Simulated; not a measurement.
# linear Ag chain: one bond drawn out, part 2 of 4

Aim: how does the conductance of a linear Ag chain fall as one bond is opened?

DFT PBEsol, plane waves, PAW; relaxation of a chain's period (the session's first sound run).

So far. Step 2 (The relaxed wire): The cell's length comes to 2.596 Å with no moment.

## Step 3: The wire at its relaxed period

This step: DFT PBEsol, plane waves, PAW; channels and complex bands of a perfect chain.

At the relaxed period the Bloch states of the perfect chain are found at each energy: those that move forward count the open channels, and those that decay describe how a disturbance dies away inside the wire itself. An energy step of 0.035 eV is under the 0.039 eV that the program asks for its thermal average at 300 K.

input.yaml reads:

```yaml
crystal:
  lattice:
    - [7.5, 0.0, 0.0]
    - [0.0, 7.5, 0.0]
    - [0.0, 0.0, 2.5958089712]
  atoms:
    - { symbol: Ag, position: [0.5, 0.5, 0.0] }
kpoints:
  mp_grid: { grid: [1, 1, 31] }
scf:
  occupations: { method: fermi_dirac, width: 0.05 }
hamiltonian:
  xc: pbesol
output:
  transmission:
    e_range: [-2, 2]
    de: 0.035
    kmesh: [1, 1]
    reduced_basis: true
    leads: [[0, 0]]
```

On the command line:

```sh
$ dft run input.yaml --threads 4 --pin off --max-ram 8192MiB --backend cpu --events-out ev --progress --plain --runs-dir out
```

Numbers of over 12 decimals in the logs are rounded to 6 here.

The log of the run:

```text
[...]
Crystal: 1 atoms, lattice volume = 146.014 Å³
Basis set: ecut = 420 eV, 2857 PW (Γ)
Bands: 14, of which v1, the nominal top of the filled ones, is band 10 counted from 1 (9 counted from 0)
Symmetry: 16 space group operations
[...]
k-points: 16 of 31
[...]
SCF iter   1: F=—  HF=-7520.501748 eV  |F-HF|=—  |Δ(HF+E_count)|=         —  Δρ=1.11e-3  dr2=1.80e-3  ethr=1.77e-3  ⟨swp⟩=5.2  Hψ=1135  notcnv=0
[...]
SCF iter   6: F=-7520.504264 eV  HF=-7520.504264 eV  |F-HF|=2.89e-9  |Δ(HF+E_count)|=   4.69e-8  Δρ=9.49e-7  dr2=1.62e-9  ethr=2.47e-10  ⟨swp⟩=2.8  Hψ=698  notcnv=0
SCF 1 converged in 6 iterations: F = -7520.504264 eV  dr2 = 1.62e-9
[...]
transmission: 4 of 24 steps passed
transmission: 8 of 24 steps passed
[...]
transmission: 24 of 24 steps passed
SCF converged after 6 iterations
Free energy (F): -7520.504264 eV
[...]
Internal energy: -7520.500383 eV  (E = F + TS)
E sigma→0 (E₀):  -7520.502323 eV
Entropy (-TS):   -0.003881 eV (-3.881 meV/atom)
Fermi energy:    -2.642375 eV
[...]
--- Band table (eV; the first three rows and the last of 16) ---
  k-point 0: bands = [... 6 lower, -5.4658, -4.4741, -4.4741, -3.8082, 0.6993, 0.6993, 2.2477, 3.4582]
  k-point 1: bands = [... 6 lower, -5.4621, -4.5013, -4.5013, -3.7913, 0.7366, 0.7366, 2.2698, 3.4805]
  k-point 2: bands = [... 6 lower, -5.4513, -4.5801, -4.5801, -3.7404, 0.8462, 0.8462, 2.3364, 3.5473]
  k-point 15: bands = [... 6 lower, -5.0990, -5.0985, -4.2802, 1.2355, 3.5326, 6.0654, 6.0654, 7.3563]
--- Transmission ---
  basis      : 497 plane waves across, 4 finite elements along
  points     : 1, standing for a mesh of 1 x 1
  filling    : by the input's occupations and mesh, since the crystals that have channels conduct as metals do. If one of these is a semiconductor, that mesh has misplaced its level
  energies   : 115 from -2.000000 to 1.990000 eV about the Fermi level, 0.035000 eV apart; the leads are filled to 0.000000 eV, and channels, transmission and decay are at -0.005000 eV
  crystal 0  : Ag1, at the sites [0, 0], period 2.5958 Å: whole cells are its period
    offset         : up to 0.0000 Å between an atom of the period and one for which it stands
    filled         : 31.2 meV over the level at which it is neutral
    channels       : 1.000000e0 a spin
    conductance    : 1.3774e14 S/m² at 300 K; may be off by some 0.0 % by where its bands' edges are placed, 0.0 % from the distance to neutral
```

It took 7.3 s on 4 threads of Arm Neoverse V2, shared host; peak memory 0.43 GiB.

The column dr2 measures how far the density is from self-consistency, as an energy; F and HF (Harris–Foulkes) agree once it is small.

This step gave:

```yaml
energy_at_zero_smearing: -7520.5023 eV
channels_at_the_energy_nearest_the_fermi_level_one_spin: 1
conductance_of_the_lead_as_this_run_defines_it: 1.0000 G₀
band_gap: 0 eV
```

Open channels of the lead, one spin against energy, zero at the Fermi level:

```csv
energy (eV),"open channels of the lead, one spin"
-2.00,3
-1.90,3
-1.79,1
-1.69,1
-1.58,0
-1.48,0
-1.37,0
-1.23,0
-1.12,1
-1.02,1
-0.92,1
-0.81,1
-0.70,1
-0.60,1
-0.49,1
-0.39,1
-0.28,1
-0.18,1
-0.07,1
-0.01,1
0.07,1
0.17,1
0.28,1
0.38,1
0.48,1
0.59,1
0.69,1
0.80,1
0.91,1
1.01,1
1.11,1
1.22,1
1.36,1
1.47,1
1.57,1
1.68,1
1.78,1
1.89,1
1.99,1
```

The slowest values at each energy, most degenerate partners merged, listed up to 1.5 1/Å. The Im kz of the slowest decaying states by energy, zero at the Fermi level:

```
energy (eV)  decay 1 (Å⁻¹)  decay 2 (Å⁻¹)  decay 3 (Å⁻¹)  decay 4 (Å⁻¹)
     -2.000          0.560          0.719          0.719           1.38
     -1.790         0.0958          0.483          0.825          0.825
     -1.615         0.0603          0.212          0.409          0.893
     -1.405          0.226          0.287          0.296          0.959
     -1.195          0.103          0.315          0.340           1.01
     -0.985          0.379          0.384           1.06           1.06
     -0.810          0.405          0.433           1.09           1.09
     -0.600          0.430          0.485           1.13           1.13
     -0.390          0.449          0.531           1.16           1.16
     -0.215          0.462          0.566           1.18           1.18
     -0.005          0.473          0.603           1.16           1.21
      0.205          0.481          0.637           1.14           1.22
      0.415          0.486          0.668           1.11           1.20
      0.590          0.487          0.691           1.09           1.19
      0.800          0.486          0.717           1.06           1.17
      1.010          0.481          0.740           1.04           1.15
      1.185          0.475          0.758           1.01           1.14
      1.395          0.465          0.778          0.984           1.12
      1.605          0.451          0.796          0.954           1.10
      1.815          0.434          0.812          0.923           1.08
```

By hand: the program gives 1.3774 × 10^14 S/m² over the cell's cross-section of 56.25 Å² = 5.625 × 10^-19 m², so one cell conducts 7.748 × 10^-5 S. Divided by G0 = 2e²/h = 7.748 × 10^-5 S this is 1.000 G0, a resistance of 12.9 kΩ.

At the computed energy nearest the Fermi level there are 1 channel a spin, and the thermal average gives 1.000 G₀.

## Step 4: The open system, stretch of the bond -0.2 Å

This step: DFT PBEsol, plane waves, PAW; transmission of a junction in a chain.

System of this step: linear Ag chain. The cell holds 12 atoms: 12 Ag. Cell: a = 7.500 Å, b = 7.500 Å, c = 30.950 Å, α = 90.0°, β = 90.0°, γ = 90.0°. Vacuum lies along a and b. The structure's axis is c.

The cell is now read as a scatterer between two semi-infinite leads, named by two sites one period apart. The scattering states in its self-consistent potential are matched to the leads' states at each energy. One point across is taken, as for a wire in vacuum.

input.yaml reads:

```yaml
crystal:
  lattice:
    - [7.5, 0.0, 0.0]
    - [0.0, 7.5, 0.0]
    - [0.0, 0.0, 30.9497076544]
  atoms:
    - { symbol: Ag, position: [0.5, 0.5, 0.0] }
    - { symbol: Ag, position: [0.5, 0.5, 0.083871841] }
    - { symbol: Ag, position: [0.5, 0.5, 0.167743683] }
    - { symbol: Ag, position: [0.5, 0.5, 0.251615524] }
    - { symbol: Ag, position: [0.5, 0.5, 0.335487366] }
    - { symbol: Ag, position: [0.5, 0.5, 0.419359207] }
    - { symbol: Ag, position: [0.5, 0.5, 0.496768952] }
    - { symbol: Ag, position: [0.5, 0.5, 0.580640793] }
    - { symbol: Ag, position: [0.5, 0.5, 0.664512634] }
    - { symbol: Ag, position: [0.5, 0.5, 0.748384476] }
    - { symbol: Ag, position: [0.5, 0.5, 0.832256317] }
    - { symbol: Ag, position: [0.5, 0.5, 0.916128159] }
kpoints:
  mp_grid: { grid: [1, 1, 4] }
scf:
  occupations: { method: fermi_dirac, width: 0.05 }
hamiltonian:
  xc: pbesol
output:
  transmission:
    e_range: [-2, 2]
    de: 0.035
    kmesh: [1, 1]
    reduced_basis: true
    leads: [[11, 0]]
  dos: { projected: true, e_range: [-4, 3] }
  write_potential: true
  write_density: true
  volumetric_format: npy
```

The log of the run:

```text
[...]
Crystal: 12 atoms, lattice volume = 1740.921 Å³
Basis set: ecut = 420 eV, 34087 PW (Γ)
Bands: 137, of which v1, the nominal top of the filled ones, is band 114 counted from 1 (113 counted from 0)
Symmetry: 16 space group operations
[...]
k-points: 3 of 4
[...]
SCF iter   1: F=—  HF=-90245.890562 eV  |F-HF|=—  |Δ(HF+E_count)|=         —  Δρ=1.17e-3  dr2=2.85e-2  ethr=1.77e-3  ⟨swp⟩=8.3  Hψ=1799  notcnv=0  defer=2
[...]
SCF iter   8: F=-90245.918886 eV  HF=-90245.918886 eV  |F-HF|=2.24e-8  |Δ(HF+E_count)|=   3.28e-7  Δρ=7.87e-7  dr2=1.54e-8  ethr=4.39e-11  ⟨swp⟩=12.3  Hψ=1546  notcnv=0
SCF 1 converged in 8 iterations: F = -90245.918886 eV  dr2 = 1.54e-8
[...]
transmission: 39 of 234 steps passed
transmission: 78 of 234 steps passed
[...]
transmission: 234 of 234 steps passed
WARN: The output density's exchange-correlation potential varies sharply where the density is thin. Do not read a vacuum level from v_tot or v_xc, or from such a field of the output density. On a cell that repeats whose density bears no net charge and no dipole along the vacuum's axis use v_es (v_loc + v_h of the components); under efield.dipole_correction with no amplitude use v_es + v_field, which holds any externa [...]
SCF converged after 8 iterations
Free energy (F): -90245.918886 eV
[...]
Internal energy: -90245.877375 eV  (E = F + TS)
E sigma→0 (E₀):  -90245.898131 eV
Entropy (-TS):   -0.041511 eV (-3.459 meV/atom)
Fermi energy:    -2.658169 eV
[...]
--- Band table (eV) ---
  k-point 0: bands = [... 110 lower, -3.6797, -3.3457, -3.3213, -2.6687, -2.6503, -1.5467, -1.5268, 0.0641, ... 19 higher]
  k-point 1: bands = [... 110 lower, -3.6285, -3.4490, -3.1986, -2.8640, -2.4266, -1.8663, -1.1748, -0.3672, ... 19 higher]
  k-point 2: bands = [... 110 lower, -3.5611, -3.5336, -3.0538, -3.0322, -2.1738, -2.1517, -0.7899, -0.7768, ... 19 higher]
--- Transmission ---
  basis      : 497 plane waves across, 39 finite elements along
  points     : 1, standing for a mesh of 1 x 1
[...]
crystal 0  : Ag1, at the sites [11, 0], period 2.5958 Å, over 31.15 Å; its Hamiltonian steps by up to 0.9 meV
[...]
filled         : 0.5 meV under the level at which it is neutral
    channels       : 1.000000e0 a spin
[...]
junction   : crystal 0 to crystal 0, -0.60 to 27.75 Å
    transmission   : 9.956113e-1 a spin
    error estimate : 8.182032e-5 a spin from the reduction of the transverse basis, at the most 2.014740e-3 at -1.965000 eV
    conductance    : 1.3714e14 S/m² at 300 K (1.3714e14 on every other energy)
    error estimate : 0.0 % from the energy spacing and 0.0 % from band edges of the leads and from resonances (wavevectors taken as independent; lower de), 0.0 % from the reduction of the transverse basis, 0.0 % from the steps of its leads' Hamiltonians or their offsets (lay more layers), 0.0 % from the distance to neutral
    resistance     : 3.2113e-5 Ω µm² beyond half of each lead's own
```

Wall time 33 s (4 threads); peak memory 3.1 GiB; 2.1 min of CPU time.

This step gave:

```yaml
energy_at_zero_smearing: -90245.8981 eV
transmission_at_the_energy_nearest_the_fermi_level_one_spin: 0.9956
step_of_the_lead_s_hamiltonian: 0.9 meV
conductance_of_the_junction: 0.9956 G₀
```

Transmission, one spin against energy, zero at the Fermi level:

energy (eV), transmission, one spin and a bar:
```
   -2.000       2.48 ##############################
   -1.790       0.79 ##########
   -1.615       0.28 ###
   -1.405       0.00 
   -1.195       0.00 
   -0.985       0.90 ###########
   -0.810       0.96 ############
   -0.600       0.98 ############
   -0.390       0.99 ############
   -0.215       0.99 ############
   -0.005       1.00 ############
    0.205       1.00 ############
    0.415       1.00 ############
    0.590       1.00 ############
    0.800       1.00 ############
    1.010       1.00 ############
    1.185       1.00 ############
    1.395       1.00 ############
    1.605       1.00 ############
    1.815       1.00 ############
```

Table of open channels of the lead, one spin by energy, zero at the Fermi level:

energy (eV), open channels of the lead, one spin and a bar:
```
   -2.000       3.00 ##############################
   -1.895       3.00 ##############################
   -1.790       1.00 ##########
   -1.685       1.00 ##########
   -1.615       1.00 ##########
   -1.510       0.00 
   -1.405       0.00 
   -1.300       0.00 
   -1.195       0.00 
   -1.090       1.00 ##########
   -0.985       1.00 ##########
   -0.915       1.00 ##########
   -0.810       1.00 ##########
   -0.705       1.00 ##########
   -0.600       1.00 ##########
   -0.495       1.00 ##########
   -0.390       1.00 ##########
   -0.285       1.00 ##########
   -0.215       1.00 ##########
   -0.110       1.00 ##########
   -0.005       1.00 ##########
    0.100       1.00 ##########
    0.205       1.00 ##########
    0.310       1.00 ##########
    0.415       1.00 ##########
    0.485       1.00 ##########
    0.590       1.00 ##########
    0.695       1.00 ##########
    0.800       1.00 ##########
    0.905       1.00 ##########
    1.010       1.00 ##########
    1.115       1.00 ##########
    1.185       1.00 ##########
    1.290       1.00 ##########
    1.395       1.00 ##########
    1.500       1.00 ##########
    1.605       1.00 ##########
    1.710       1.00 ##########
    1.815       1.00 ##########
    1.885       1.00 ##########
```

Projected DOS an atom over height of the atomic layer and energy from the Fermi level. Layers: Ag Ag Ag Ag Ag Ag Ag Ag Ag Ag Ag Ag (hydrogen named only where alone); broadened by a Gaussian of 0.15 eV, since few k-points sample the long cell.

Values in states/eV, 22 rows by 12 columns, each cell a mean:
```
0.19 0.21 0.23 0.19 0.21 0.21 0.19 0.23 0.21 0.19 0.22 0.22
0.23 0.22 0.23 0.22 0.21 0.21 0.22 0.23 0.22 0.23 0.22 0.22
0.30 0.21 0.27 0.25 0.24 0.24 0.25 0.27 0.21 0.30 0.24 0.24
0.32 0.23 0.32 0.25 0.27 0.27 0.25 0.32 0.23 0.32 0.26 0.26
0.27 0.37 0.25 0.36 0.27 0.27 0.36 0.25 0.37 0.27 0.33 0.33
0.33 0.40 0.31 0.39 0.32 0.32 0.39 0.31 0.40 0.33 0.37 0.37
0.39 0.47 0.37 0.47 0.36 0.36 0.47 0.37 0.47 0.39 0.43 0.43
0.55 0.49 0.50 0.56 0.43 0.43 0.56 0.50 0.49 0.55 0.50 0.50
0.70 0.61 0.78 0.67 0.54 0.54 0.67 0.78 0.61 0.70 0.68 0.68
1.03 1.12 1.11 0.87 0.87 0.87 0.87 1.11 1.12 1.03 1.07 1.07
1.06 1.04 0.96 1.04 1.31 1.31 1.04 0.96 1.04 1.06 1.04 1.04
0.44 0.45 0.51 0.73 1.04 1.04 0.73 0.51 0.45 0.44 0.45 0.45
1.54 1.47 1.45 1.74 2.61 2.61 1.74 1.45 1.47 1.54 1.57 1.57
2.98 2.97 2.58 2.25 3.09 3.09 2.25 2.58 2.97 2.98 2.84 2.84
2.74 3.10 3.24 2.21 2.30 2.30 2.21 3.24 3.10 2.74 2.93 2.93
6.27 5.84 6.80 5.91 5.20 5.20 5.91 6.80 5.84 6.27 6.29 6.29
9.13 8.70 8.87 9.42 7.00 7.00 9.42 8.87 8.70 9.13 8.82 8.82
5.15 5.79 4.81 6.09 5.81 5.81 6.09 4.81 5.79 5.15 5.41 5.41
2.33 2.33 2.06 2.97 2.04 2.04 2.97 2.06 2.33 2.33 2.27 2.27
2.44 2.45 2.89 2.53 1.14 1.14 2.53 2.89 2.45 2.44 2.54 2.54
3.06 3.14 2.85 2.04 1.92 1.92 2.04 2.85 3.14 3.06 2.98 2.98
1.86 1.36 1.46 2.21 4.92 4.92 2.21 1.46 1.36 1.86 1.53 1.53
```
Columns: height of the atomic layer (Å) from 2.60 to 30.9; rows upwards: energy from the Fermi level (eV) from -3.98 to 1.47.

By hand: the program gives 1.3714 × 10^14 S/m² over the cell's cross-section of 56.25 Å² = 5.625 × 10^-19 m², so one cell conducts 7.714 × 10^-5 S. Divided by G0 = 2e²/h = 7.748 × 10^-5 S this is 0.996 G0, a resistance of 13.0 kΩ.

The conductance is 0.996 G₀, with 1 channel a spin open in the lead. The lead's Hamiltonian steps by 0.9 meV, which the program lets pass, though it counts in the error estimate.

## Step 5: The open system, stretch of the bond 0.3 Å

The bond is now opened by 0.3 Å, the other bonds kept.

The cell differs from the one that the last finished run ended in (c 30.950 → 31.450 Å).

input.yaml, the sections that differ from step 4:

```yaml
crystal:
  lattice:
    - [7.5, 0.0, 0.0]
    - [0.0, 7.5, 0.0]
    - [0.0, 0.0, 31.4497076544]
  atoms:
    - { symbol: Ag, position: [0.5, 0.5, 0.0] }
    - { symbol: Ag, position: [0.5, 0.5, 0.082538413] }
    - { symbol: Ag, position: [0.5, 0.5, 0.165076827] }
    - { symbol: Ag, position: [0.5, 0.5, 0.24761524] }
    - { symbol: Ag, position: [0.5, 0.5, 0.330153654] }
    - { symbol: Ag, position: [0.5, 0.5, 0.412692067] }
    - { symbol: Ag, position: [0.5, 0.5, 0.50476952] }
    - { symbol: Ag, position: [0.5, 0.5, 0.587307933] }
    - { symbol: Ag, position: [0.5, 0.5, 0.669846346] }
    - { symbol: Ag, position: [0.5, 0.5, 0.75238476] }
    - { symbol: Ag, position: [0.5, 0.5, 0.834923173] }
    - { symbol: Ag, position: [0.5, 0.5, 0.917461587] }
# kpoints, scf, hamiltonian, output: as in step 4
```

The log of the run:

```text
[...]
Crystal: 12 atoms, lattice volume = 1769.046 Å³
Basis set: ecut = 420 eV, 34585 PW (Γ)
Bands: 137, of which v1, the nominal top of the filled ones, is band 114 counted from 1 (113 counted from 0)
Symmetry: 16 space group operations
[...]
k-points: 3 of 4
[...]
SCF iter   1: F=—  HF=-90245.897372 eV  |F-HF|=—  |Δ(HF+E_count)|=         —  Δρ=1.18e-3  dr2=6.60e-2  ethr=1.77e-3  ⟨swp⟩=7.7  Hψ=1761  notcnv=0  defer=1
[...]
SCF iter   8: F=-90245.918554 eV  HF=-90245.918554 eV  |F-HF|=3.75e-8  |Δ(HF+E_count)|=   2.26e-7  Δρ=9.76e-7  dr2=1.90e-8  ethr=4.39e-11  ⟨swp⟩=12.7  Hψ=1581  notcnv=0
SCF 1 converged in 8 iterations: F = -90245.918554 eV  dr2 = 1.90e-8
[...]
transmission: 40 of 240 steps passed
transmission: 80 of 240 steps passed
[...]
transmission: 240 of 240 steps passed
[...]
SCF converged after 8 iterations
Free energy (F): -90245.918554 eV
[...]
Internal energy: -90245.876700 eV  (E = F + TS)
E sigma→0 (E₀):  -90245.897627 eV
Entropy (-TS):   -0.041853 eV (-3.488 meV/atom)
Fermi energy:    -2.688704 eV
[...]
--- Band table (eV) ---
  k-point 0: bands = [... 110 lower, -3.6769, -3.3606, -3.3262, -2.7073, -2.6732, -1.6271, -1.5793, -0.0600, ... 19 higher]
  k-point 1: bands = [... 110 lower, -3.6295, -3.4553, -3.2126, -2.8883, -2.4647, -1.9220, -1.2530, -0.4709, ... 19 higher]
  k-point 2: bands = [... 110 lower, -3.5682, -3.5331, -3.0792, -3.0445, -2.2321, -2.1859, -0.8948, -0.8540, ... 19 higher]
--- Transmission ---
  basis      : 497 plane waves across, 40 finite elements along
  points     : 1, standing for a mesh of 1 x 1
[...]
filled         : 3.1 meV over the level at which it is neutral
    channels       : 1.000000e0 a spin
[...]
junction   : crystal 0 to crystal 0, -0.60 to 28.25 Å
    transmission   : 9.840408e-1 a spin
[...]
conductance    : 1.3554e14 S/m² at 300 K (1.3554e14 on every other energy)
[...]
resistance     : 1.1839e-4 Ω µm² beyond half of each lead's own
```

Wall time 33 s (4 threads); peak memory 3.1 GiB.

Numbers from this step:

- energy at zero smearing: -90245.8976 eV
- transmission at the energy nearest the Fermi level, one spin: 0.9840
- step of the lead's Hamiltonian: 1.2 meV
- conductance of the junction: 0.9840 G₀

Table of transmission, one spin by energy, zero at the Fermi level:

```
energy (eV)  transmission, one spin
     -2.000                    2.02
     -1.895                    1.77
     -1.790                   0.646
     -1.685                   0.504
     -1.615                   0.179
     -1.510                       0
     -1.405                       0
     -1.300                       0
     -1.195                       0
     -1.090                   0.537
     -0.985                   0.814
     -0.915                   0.874
     -0.810                   0.923
     -0.705                   0.945
     -0.600                   0.956
     -0.495                   0.964
     -0.390                   0.971
     -0.285                   0.977
     -0.215                   0.980
     -0.110                   0.983
     -0.005                   0.984
      0.100                   0.984
      0.205                   0.984
      0.310                   0.983
      0.415                   0.982
      0.485                   0.982
      0.590                   0.982
      0.695                   0.983
      0.800                   0.984
      0.905                   0.985
      1.010                   0.987
      1.115                   0.988
      1.185                   0.989
      1.290                   0.990
      1.395                   0.991
      1.500                   0.991
      1.605                   0.992
      1.710                   0.993
      1.815                   0.993
      1.885                   0.994
```

Projected DOS an atom over height of the atomic layer and energy from the Fermi level. Layers: Ag Ag Ag Ag Ag Ag Ag Ag Ag Ag Ag Ag (hydrogen named only where alone); broadened by a Gaussian of 0.15 eV, since few k-points sample the long cell.

Ten even steps from '0' (0.2 states/eV) to '9' (10.5 states/eV), each cell a mean:
```
000000000000
000000000000
000000000000
000000000000
000000000000
000000000000
000000000000
000000000000
000000000000
000100100000
000000000000
000000000000
111100111111
222311322222
222322322222
565666656555
888799788888
545355354544
221122112222
222222222222
222211222222
111000011111
```
Columns: height of the atomic layer (Å) from 2.60 to 31.4 (not evenly spaced); rows upwards: energy from the Fermi level (eV) from -3.98 to 1.47.

The conductance is 0.984 G₀, with 1 channel a spin open in the lead. The conductance is 0.99 times that of the last run that gave one. The lead's Hamiltonian steps by 1.2 meV, which the program lets pass, though it counts in the error estimate.

(Part 2 of 4 ends here.)

[Logs are printed without paths, hosts, clocks, repeated set-up lines and the standing remarks that a program may print on its own settings, such as how far it seeks lower states.]

[Hosts, paths, dates, database ids (printed as entryN), source tags and the programs' standing remarks are cut or masked in the printed files.]
